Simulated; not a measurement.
# The 1T-PdTe2 monolayer under a gate

How does the 1T-PdTe2 monolayer take up charge from its gate?

Method: plane-wave DFT, PBE-D3(BJ), built-in PAW.

### Step 1. The starting structure

The cell holds 3 atoms: 2 Te and 1 Pd. Cell: a = 4.030 Å, b = 4.030 Å, c = 36.041 Å, α = 90.0°, β = 90.0°, γ = 120.0°. Vacuum lies along c.

### Step 2. Relaxing the slab

The starting cell is a guess, so the in-plane lattice and the atoms are relaxed first, with the slab cut off from its images along the normal.

Contents of input.yaml:

```yaml
crystal:
  lattice:
    - [4.03, 0.0, 0.0]
    - [-2.015, 3.4900823773, 0.0]
    - [0.0, 0.0, 36.0409979678]
  atoms:
    - { symbol: Te, position: [0.6666666667, 0.3333333333, 0.4647485071] }
    - { symbol: Pd, position: [0.0, 0.0, 0.5] }
    - { symbol: Te, position: [0.3333333333, 0.6666666667, 0.5352514929] }
  periodic: [true, true, false]
kpoints:
  mp_grid: { grid: [12, 12, 1] }
hamiltonian:
  xc: pbe
  dispersion: d3bj
scf:
  occupations: { method: fermi_dirac, width: 0.05 }
  convergence: { dr2_threshold: 1.0e-09 }
relax:
  f_tol: 0.004
  max_steps: 90
  cell: {}
output:
  write_potential: true
  write_density: true
  volumetric_format: npy
```

The run is started by

```bash
> dft run input.yaml --threads 4 --pin off --max-ram 16384MiB --backend cpu --events-out ev --progress --plain --runs-dir out
```

Numbers of over 12 decimals in the logs are rounded to 6 here.

What it wrote:

```text
Warning: relax.cell: scf.convergence.dr2_threshold = 1e-9 eV is looser than the 1.90746711664e-10 eV advised for a relaxation that steers and ends on the stress (1e-10 eV for each atom of the cell: 3, times the square of relax.cell.stress_2d_tol = 0.05 N/m over 12.5 Å (the atoms' height at the walk's start and 5 Å past either face), 3.987e-2 GPa, over a crystal's default 0.05). What an SCF threshold leaves in a stress goes as its square root, and in the free energy as the threshold itself, and one threshold admits the most on a small cell: [figures from the program's tests cut] Set scf.convergence.dr2_threshold to 1.90746711664e-10 eV or tighter. [rest of the remark cut]
Engine: dft, aarch64-unknown-linux-gnu
Pseudopotentials: kind: paw
Pseudopotential: Te, paw, valence charge 16, recommended cutoff 420 eV (normal), Te.paw
Pseudopotential: Pd, paw, valence charge 18, recommended cutoff 420 eV (normal), Pd.paw
Functional definition: PBE
  parameter kappa = 0.804
  parameter beta = 0.066725
  exchange = pbe_x(kappa = kappa, mu = beta*pi^2/3)
  correlation = pbe_c(beta = beta)
Crystal: 3 atoms, lattice volume = 506.918 Å³
Basis set: ecut = 420 eV, 9961 PW (Γ), exchange–correlation on 54×54×486 points (8 copies of the dense FFT grid, shifted against one another)
Bands: 30, of which v1, the nominal top of the filled ones, is band 25 counted from 1 (24 counted from 0)
Symmetry: 12 space group operations
Space group: P-3m1 (ITA 164), of the structure as read, at distance tolerance 8.0e-5 Å
k-points: 19 of 144
Non-local potential: Te, projectors of the file, l = 0: 2, l = 1: 2, l = 2: 2, l = 3: 2
Non-local potential: Pd, projectors of the file, l = 0: 2, l = 1: 2, l = 2: 2, l = 3: 1
PAW form: soft (Blöchl's): semilocal exchange-correlation on the pseudo side does not see the compensation charge
PAW one-centre angular grid: Te, 590 points (default); XC on 64 Gauss nodes
PAW one-centre angular grid: Pd, 590 points (default); XC on 64 Gauss nodes
Initial density: superposition of atomic densities (neutral atoms: chi_scale 0, normalization atom), corrected by the library's trained network
Initial wavefunctions: pseudopotential atomic-orbital guess
Functional: x = pbe(κ = 0.804, μ = 0.219515), c = pbe(β = 0.066725)
SCF iter   1: F=—  HF=-20934.372994 eV  |F-HF|=—  |Δ(HF+E_count)|=         —  Δρ=1.49e-3  dr2=1.63e-2  ethr=1.77e-3  ⟨swp⟩=17.4  Hψ=4300  notcnv=0
preconditioner: auto → LDOS  [insulator: Δε(μ)=0.411 eV  Ē_g=8.320 eV  σ=0.050 eV  W_gap=0.97  n_scr=50 (ndim 8)  ℏωp=7.7 eV  f_vac=0.813  D(μ)=0.09/eV (n_scr^D=2)  ε∞_Penn≈1.9  β→1.0]
SCF iter   2: F=—  HF=-20934.373855 eV  |F-HF|=—  |Δ(HF+E_count)|=   8.61e-4  Δρ=2.45e-3  dr2=4.74e-2  ethr=3.26e-5  ⟨swp⟩=4.4  Hψ=1786  notcnv=0  defer=1
SCF iter   3: F=—  HF=-20934.366996 eV  |F-HF|=—  |Δ(HF+E_count)|=   6.86e-3  Δρ=3.29e-4  dr2=6.83e-4  ethr=3.26e-5  ⟨swp⟩=3.6  Hψ=1218  notcnv=0  defer=1
SCF iter   4: F=—  HF=-20934.366944 eV  |F-HF|=—  |Δ(HF+E_count)|=   5.21e-5  Δρ=4.30e-5  dr2=1.22e-5  ethr=1.37e-6  ⟨swp⟩=3.3  Hψ=1143  notcnv=0  defer=1
SCF iter   5: F=—  HF=-20934.366923 eV  |F-HF|=—  |Δ(HF+E_count)|=   2.08e-5  Δρ=2.57e-5  dr2=4.85e-6  ethr=2.45e-8  ⟨swp⟩=3.8  Hψ=1307  notcnv=0  defer=1
SCF iter   6: F=—  HF=-20934.367046 eV  |F-HF|=—  |Δ(HF+E_count)|=   1.23e-4  Δρ=7.70e-6  dr2=3.14e-7  ethr=9.70e-9  ⟨swp⟩=3.5  Hψ=1255  notcnv=0  defer=1
SCF iter   7: F=—  HF=-20934.367046 eV  |F-HF|=—  |Δ(HF+E_count)|=   6.27e-8  Δρ=1.39e-6  dr2=1.09e-8  ethr=6.29e-10  ⟨swp⟩=2.2  Hψ=1001  notcnv=0  defer=1
SCF iter   8: F=—  HF=-20934.367046 eV  |F-HF|=—  |Δ(HF+E_count)|=   2.40e-8  Δρ=4.53e-7  dr2=1.50e-9  ethr=2.17e-11  ⟨swp⟩=3.8  Hψ=1327  notcnv=0  defer=1
SCF iter   9: F=-20934.367046 eV  HF=-20934.367046 eV  |F-HF|=3.86e-10  |Δ(HF+E_count)|=   1.60e-9  Δρ=5.96e-8  dr2=2.32e-11  ethr=2.00e-12  ⟨swp⟩=11.9  Hψ=4086  notcnv=0
SCF 1 converged in 9 iterations: F = -20934.367046 eV  dr2 = 2.32e-11
  greatest PAW one-centre occupation: 0.999 electrons in one spin orbital (limit 2), on the Pd atom at site 1 (counted from 0), in its partial waves of l = 0
relax step   1: F+E_penalty+E_count = -20934.36704590 eV  Δ(F+E_penalty+E_count) = +0.000e0 eV  max|allowed force component| = 9.403e-1 eV/Å  Δτ_max = 0.0000 Å  P = +1.467 N/m  Ω = 506.918 Å³  fix = [c, alpha, beta]  reactions: c +0.000 N/m  (9 SCF iters, accepted)
Crystal: 3 atoms, lattice volume = 506.182 Å³
Basis set: ecut = 420 eV, 9925 PW (Γ), exchange–correlation on 54×54×486 points (8 copies of the dense FFT grid, shifted against one another)
Initial density: handed on by an earlier stage of this run
Initial wavefunctions: those handed on with the density
iter 1 solved again at ethr=6.05e-5 eV; its pass at ethr=3.10e-3 eV (dr2=3.02e-2 eV) is discarded
SCF iter   1: F=—  HF=-20934.390256 eV  |F-HF|=—  |Δ(HF+E_count)|=         —  Δρ=3.61e-3  dr2=3.26e-2  ethr=6.05e-5  ⟨swp⟩=3.1  Hψ=4126  notcnv=0
preconditioner: auto → LDOS  [metal: Δε(μ)=0.101 eV  Ē_g=7.881 eV  σ=0.050 eV  W_gap=0.43  n_scr=50 (ndim 8)  ℏωp=7.7 eV  f_vac=0.801  D(μ)=0.66/eV (n_scr^D=4)  β→1.0]
SCF iter   2: F=—  HF=-20934.396178 eV  |F-HF|=—  |Δ(HF+E_count)|=   5.92e-3  Δρ=1.62e-3  dr2=3.71e-2  ethr=6.05e-5  ⟨swp⟩=4.1  Hψ=1356  notcnv=0  defer=1
SCF iter   3: F=—  HF=-20934.389974 eV  |F-HF|=—  |Δ(HF+E_count)|=   6.20e-3  Δρ=9.33e-4  dr2=1.12e-2  ethr=6.05e-5  ⟨swp⟩=3.7  Hψ=1299  notcnv=0
SCF iter   4: F=—  HF=-20934.388552 eV  |F-HF|=—  |Δ(HF+E_count)|=   1.42e-3  Δρ=2.40e-4  dr2=8.24e-4  ethr=2.23e-5  ⟨swp⟩=2.3  Hψ=869  notcnv=0  defer=1
SCF iter   5: F=—  HF=-20934.388385 eV  |F-HF|=—  |Δ(HF+E_count)|=   1.66e-4  Δρ=6.04e-5  dr2=3.06e-5  ethr=1.65e-6  ⟨swp⟩=3.4  Hψ=1180  notcnv=0  defer=1
SCF iter   6: F=—  HF=-20934.388420 eV  |F-HF|=—  |Δ(HF+E_count)|=   3.46e-5  Δρ=1.32e-5  dr2=1.21e-6  ethr=6.11e-8  ⟨swp⟩=3.1  Hψ=1014  notcnv=0  defer=1
SCF iter   7: F=—  HF=-20934.388535 eV  |F-HF|=—  |Δ(HF+E_count)|=   1.15e-4  Δρ=4.01e-6  dr2=7.56e-8  ethr=2.42e-9  ⟨swp⟩=3.5  Hψ=1232  notcnv=0  defer=1
SCF iter   8: F=—  HF=-20934.388535 eV  |F-HF|=—  |Δ(HF+E_count)|=   6.95e-8  Δρ=7.84e-7  dr2=1.84e-9  ethr=1.51e-10  ⟨swp⟩=3.7  Hψ=1304  notcnv=0  defer=1
SCF iter   9: F=-20934.388535 eV  HF=-20934.388535 eV  |F-HF|=3.03e-9  |Δ(HF+E_count)|=   1.01e-8  Δρ=1.45e-7  dr2=9.62e-11  ethr=2.00e-12  ⟨swp⟩=11.3  Hψ=3868  notcnv=0
SCF 2 converged in 9 iterations: F = -20934.388535 eV  dr2 = 9.62e-11
relax step   2: F+E_penalty+E_count = -20934.38853478 eV  Δ(F+E_penalty+E_count) = -2.149e-2 eV  max|allowed force component| = 7.123e-1 eV/Å  Δτ_max = 0.1949 Å  P = -2.810 N/m  Ω = 506.182 Å³  energy of the carried Pulay correction = +2.672e-5 eV  fix = [c, alpha, beta]  reactions: c -0.000 N/m  (9 SCF iters, accepted)
Crystal: 3 atoms, lattice volume = 498.161 Å³
Basis set: ecut = 420 eV, 9841 PW (Γ), exchange–correlation on 54×54×486 points (8 copies of the dense FFT grid, shifted against one another)
iter 1 solved again at ethr=3.19e-5 eV; its pass at ethr=3.10e-3 eV (dr2=1.59e-2 eV) is discarded
SCF iter   1: F=—  HF=-20934.469601 eV  |F-HF|=—  |Δ(HF+E_count)|=         —  Δρ=1.55e-3  dr2=1.37e-2  ethr=3.19e-5  ⟨swp⟩=2.3  Hψ=3900  notcnv=0
preconditioner: auto → LDOS  [insulator: Δε(μ)=0.225 eV  Ē_g=8.083 eV  σ=0.050 eV  W_gap=0.78  n_scr=50 (ndim 8)  ℏωp=7.8 eV  f_vac=0.806  D(μ)=0.26/eV (n_scr^D=2)  ε∞_Penn≈1.9  β→1.0]
SCF iter   2: F=—  HF=-20934.483573 eV  |F-HF|=—  |Δ(HF+E_count)|=   1.40e-2  Δρ=3.40e-3  dr2=1.06e-1  ethr=2.75e-5  ⟨swp⟩=3.3  Hψ=1374  notcnv=0  recentre
SCF iter   3: F=—  HF=-20934.468236 eV  |F-HF|=—  |Δ(HF+E_count)|=   1.53e-2  Δρ=7.88e-4  dr2=3.31e-3  ethr=2.75e-5  ⟨swp⟩=3.4  Hψ=1493  notcnv=0  defer=1
SCF iter   4: F=—  HF=-20934.467947 eV  |F-HF|=—  |Δ(HF+E_count)|=   2.90e-4  Δρ=1.14e-4  dr2=6.64e-5  ethr=6.63e-6  ⟨swp⟩=2.4  Hψ=834  notcnv=0  defer=1
SCF iter   5: F=—  HF=-20934.467912 eV  |F-HF|=—  |Δ(HF+E_count)|=   3.48e-5  Δρ=2.87e-5  dr2=4.70e-6  ethr=1.33e-7  ⟨swp⟩=4.4  Hψ=1419  notcnv=0  defer=1
SCF iter   6: F=—  HF=-20934.468032 eV  |F-HF|=—  |Δ(HF+E_count)|=   1.20e-4  Δρ=1.01e-5  dr2=5.03e-7  ethr=9.40e-9  ⟨swp⟩=3.5  Hψ=1162  notcnv=0  defer=1
SCF iter   7: F=—  HF=-20934.468032 eV  |F-HF|=—  |Δ(HF+E_count)|=   4.14e-7  Δρ=1.25e-6  dr2=3.96e-9  ethr=1.01e-9  ⟨swp⟩=2.6  Hψ=1159  notcnv=0  defer=1
SCF iter   8: F=-20934.468032 eV  HF=-20934.468032 eV  |F-HF|=2.24e-9  |Δ(HF+E_count)|=   3.48e-8  Δρ=2.79e-7  dr2=2.46e-10  ethr=2.00e-12  ⟨swp⟩=13.0  Hψ=4557  notcnv=0
SCF 3 converged in 8 iterations: F = -20934.468032 eV  dr2 = 2.46e-10
relax step   3: F+E_penalty+E_count = -20934.46803239 eV  Δ(F+E_penalty+E_count) = -7.950e-2 eV  max|allowed force component| = 9.466e-2 eV/Å  Δτ_max = 0.0649 Å  P = -0.738 N/m  Ω = 498.161 Å³  energy of the carried Pulay correction = +3.205e-4 eV  fix = [c, alpha, beta]  reactions: c -0.000 N/m  (8 SCF iters, accepted)
[...]
relax step   4: F+E_penalty+E_count = -20934.47207874 eV  Δ(F+E_penalty+E_count) = -4.046e-3 eV  max|allowed force component| = 3.482e-2 eV/Å  Δτ_max = 0.0033 Å  P = -0.088 N/m  Ω = 493.085 Å³  energy of the carried Pulay correction = +5.088e-4 eV  fix = [c, alpha, beta]  reactions: c -0.000 N/m  (7 SCF iters, accepted)
[...]
relax step   5: F+E_penalty+E_count = -20934.47273657 eV  Δ(F+E_penalty+E_count) = -6.578e-4 eV  max|allowed force component| = 1.692e-2 eV/Å  Δτ_max = 0.0075 Å  P = -0.013 N/m  Ω = 490.893 Å³  energy of the carried Pulay correction = +5.908e-4 eV  fix = [c, alpha, beta]  reactions: c -0.000 N/m  (6 SCF iters, accepted)
[...]
relax step   6: F+E_penalty+E_count = -20934.47286388 eV  Δ(F+E_penalty+E_count) = -1.273e-4 eV  max|allowed force component| = 6.713e-4 eV/Å  Δτ_max = 0.0043 Å  P = -0.008 N/m  Ω = 489.957 Å³  energy of the carried Pulay correction = +6.258e-4 eV  fix = [c, alpha, beta]  reactions: c -0.000 N/m  (6 SCF iters, accepted)
Initial wavefunctions: pseudopotential atomic-orbital guess (no wavefunctions were taken with the density)
iter 1 solved again at ethr=2.38e-6 eV; its pass at ethr=3.10e-3 eV (dr2=1.19e-3 eV) is discarded
SCF iter   1: F=—  HF=-20934.472108 eV  |F-HF|=—  |Δ(HF+E_count)|=         —  Δρ=2.19e-5  dr2=3.71e-7  ethr=2.38e-6  ⟨swp⟩=5.1  Hψ=6047  notcnv=0
eigensolver tolerance schedule: the retry pair's looser diagonalisation over-reported the residual by 3206.31 of it (diagonalisation noise at an unbounded share of the residual, at the tolerance the schedule requests for it); recorded, not acted on — ethr = c·dr2/N_el stays at c = 1.0e-1
preconditioner: auto → LDOS  [insulator: Δε(μ)=0.130 eV  Ē_g=8.165 eV  σ=0.050 eV  W_gap=0.53  n_scr=50 (ndim 8)  ℏωp=7.9 eV  f_vac=0.805  D(μ)=0.50/eV (n_scr^D=4)  ε∞_Penn≈1.9  β→1.0]
SCF iter   2: F=—  HF=-20934.472213 eV  |F-HF|=—  |Δ(HF+E_count)|=   1.05e-4  Δρ=5.69e-6  dr2=1.64e-7  ethr=7.43e-10  ⟨swp⟩=4.8  Hψ=1790  notcnv=0
SCF iter   3: F=—  HF=-20934.472213 eV  |F-HF|=—  |Δ(HF+E_count)|=   1.46e-8  Δρ=6.84e-6  dr2=3.91e-7  ethr=3.27e-10  ⟨swp⟩=3.0  Hψ=1167  notcnv=0
SCF iter   4: F=—  HF=-20934.472213 eV  |F-HF|=—  |Δ(HF+E_count)|=   1.79e-8  Δρ=1.41e-6  dr2=1.63e-8  ethr=3.27e-10  ⟨swp⟩=2.5  Hψ=809  notcnv=0
SCF iter   5: F=—  HF=-20934.472213 eV  |F-HF|=—  |Δ(HF+E_count)|=   2.34e-9  Δρ=5.55e-7  dr2=2.07e-9  ethr=3.27e-11  ⟨swp⟩=3.1  Hψ=1207  notcnv=0
SCF iter   6: F=-20934.472213 eV  HF=-20934.472213 eV  |F-HF|=7.28e-11  |Δ(HF+E_count)|=  6.22e-10  Δρ=6.17e-8  dr2=4.48e-11  ethr=2.00e-12  ⟨swp⟩=17.5  Hψ=4574  notcnv=0
SCF 7 converged in 6 iterations: F = -20934.472213 eV  dr2 = 4.48e-11
relax step   7: F+E_penalty+E_count = -20934.47221279 eV  Δ(F+E_penalty+E_count) = +6.511e-4 eV  max|allowed force component| = 7.109e-4 eV/Å  Δτ_max = 0.0000 Å  P = -0.006 N/m  Ω = 489.957 Å³  fix = [c, alpha, beta]  reactions: c -0.000 N/m  stress off target by 6.32e-3 N/m on what of the cell is left free  SCF on the basis re-selected at this cell (its energy is not comparable with the rows above)  (6 SCF iters)
basis re-selected at this cell: Δ(F+E_penalty+E_count) = +6.511e-4 eV, ΔP = +0.002 N/m vs the last step (what re-selecting the basis moved, of the pressure what is left beyond the Pulay correction that the steps carried, after the strain that the cell walked since its last selection, with what the two solves' SCF thresholds leave and, on support functions, any second-order correction that the steps lacked; it is no m [...]
SCF converged after 6 iterations
Free energy (F): -20934.472213 eV
Harris-Foulkes:  -20934.472213 eV  (|F-HF|=7.28e-11)
Internal energy: -20934.467437 eV  (E = F + TS)
E sigma→0 (E₀):  -20934.469825 eV
Entropy (-TS):   -0.004776 eV (-1.592 meV/atom)
Fermi energy:    -4.452579 eV
--- Per-component energies (eV) ---
  E_band       = -1551.096636
  E_kinetic    = 874.251003
  E_local      = -131159.103559  (includes V_loc(G=0)·N_el)
  E_nonlocal   = -404.577239
  E_hartree    = 65323.590187
  E_xc         = -417.154044
  E_vxc        = -419.739199  (∫ρ·V_xc dr)
  E_paw        = -13074.702316  (= ΣΔE_a)
  E_vpaw       = -1089.108630  (= ΣTr[D̂ρ^β])
  E_aug_tail   = -0.000181  (compensation charges beyond the density's cutoff)
  E_ewald      = 57924.223035
  E_disp       = -0.994322  (pairwise vdW)
  E_smearing   = -0.004776  (= −TS)
  E_closure    = 0.000000  (closes the sum)
  Σ components = -20934.472213   (vs F -20934.472213, Δ=0.00e0)
--- Forces (eV/Å), atoms counted from 1 ---
  atom   1  Te     0.00000000     0.00000000    -0.00071090
  atom   2  Pd    -0.00000000     0.00000000     0.00000000
  atom   3  Te     0.00000000    -0.00000000     0.00071090
  max |Σ_I F_I| component: 1.45e-19 eV/Å
--- 2D stress c σ (N/m, compression-positive) ---
       -0.006321      -0.000000      -0.000000
        0.000000      -0.006321      -0.000000
       -0.000000      -0.000000      -0.000000
  P = ½ c Tr σ = -0.0063 N/m
--- Band table (eV; the first three rows and the last of 19) ---
  k-point 0: bands = [... 21 lower, -6.6758, -5.3875, -4.4856, -4.4856, -2.8067, -2.8067, -0.7432, -0.5182, ... 1 higher]
  k-point 1: bands = [... 21 lower, -6.7406, -5.2825, -4.8355, -4.5855, -3.2661, -2.8827, -0.5987, -0.3782, ... 1 higher]
  k-point 2: bands = [... 21 lower, -6.9552, -5.5638, -5.0051, -4.8933, -4.0826, -3.0084, -0.2929, -0.1335, ... 1 higher]
  k-point 18: bands = [... 21 lower, -7.8814, -7.1554, -6.6109, -6.6109, -4.0417, -4.0417, 0.3326, 1.8201, ... 1 higher]
  the weakly bound empty levels are not read free of the cell's end (no_gap_told)
--- Relaxed structure (6 steps of the walk, 6 accepted, 1 SCFs on fresh bases) ---
  F+E_penalty+E_count = -20934.47221279 eV   max|allowed force component| = 7.109e-4 eV/Å   (the final SCF, on the basis selected at the relaxed cell)
  cell:  # Å, volume = 489.9573 Å³
    - [3.962009, 0.0, 0]
    - [-1.981004, 3.431200, 0]
    - [0, 0, 36.0409979678]
  atoms:
    - { symbol: Te, position: [0.666667, 0.333333, 0.460904] }
    - { symbol: Pd, position: [0, 0, 0.500000] }
    - { symbol: Te, position: [0.333333, 0.666667, 0.539096] }
```

It took 59 s on 4 threads of Arm Neoverse N1, shared host; peak memory 0.92 GiB; 3.8 min of CPU time.

The steps of the relaxation:

```csv
step,energy less that of the first step (eV),largest force component (eV/Å),volume (Å³)
1,0.0000,0.9403,506.92
2,-0.0215,0.7123,506.18
3,-0.1010,0.0947,498.16
4,-0.1050,0.0348,493.08
5,-0.1057,0.0169,490.89
6,-0.1058,0.0007,489.96
7*,-0.1052,0.0007,489.96
```

Relaxation steps marked * repeat the geometry before them on a plane-wave basis chosen anew for their cell, so energy and pressure can jump there.

Forces are held to the 12 operations that the run works with; a distortion that breaks them can't arise in this run.

```csv
cell as run,before,after,change
a (Å),4.030,3.962,-1.7 %
b (Å),4.030,3.962,-1.7 %
```

The atoms that moved most (Å, along periodic axes as changes of fractional coordinates times the final cell, across vacuum about the mean position):

```csv
atom,dx,dy,dz,length
Te1,0.000,0.000,-0.139,0.139
Te3,0.000,0.000,0.139,0.139
```

The relaxed structure:

```xyz
3
Lattice="3.9620 0.0000 0.0000 -1.9810 3.4312 0.0000 0.0000 0.0000 36.0410" Properties=species:S:1:pos:R:3
Te    1.9810    1.1437   16.6114
Pd    0.0000    0.0000   18.0205
Te    0.0000    2.2875   19.4296
```

This step gave:

```yaml
energy_at_zero_smearing: -20934.4698 eV
```

The lattice constant a goes from 4.030 to 3.962 Å.

(Part 1 of 3 ends here.)

[Logs are printed without paths, hosts, clocks, repeated set-up lines and the standing remarks that a program may print on its own settings, such as how far it seeks lower states.]

[Hosts, paths, dates, database ids (printed as entryN), source tags and the programs' standing remarks are cut or masked in the printed files.]

[Maps of the electrostatic potential energy from the program leave out the sawtooth potential of an applied field or a dipole correction, so their vacuum need not be flat; planar profiles and work functions include it.]
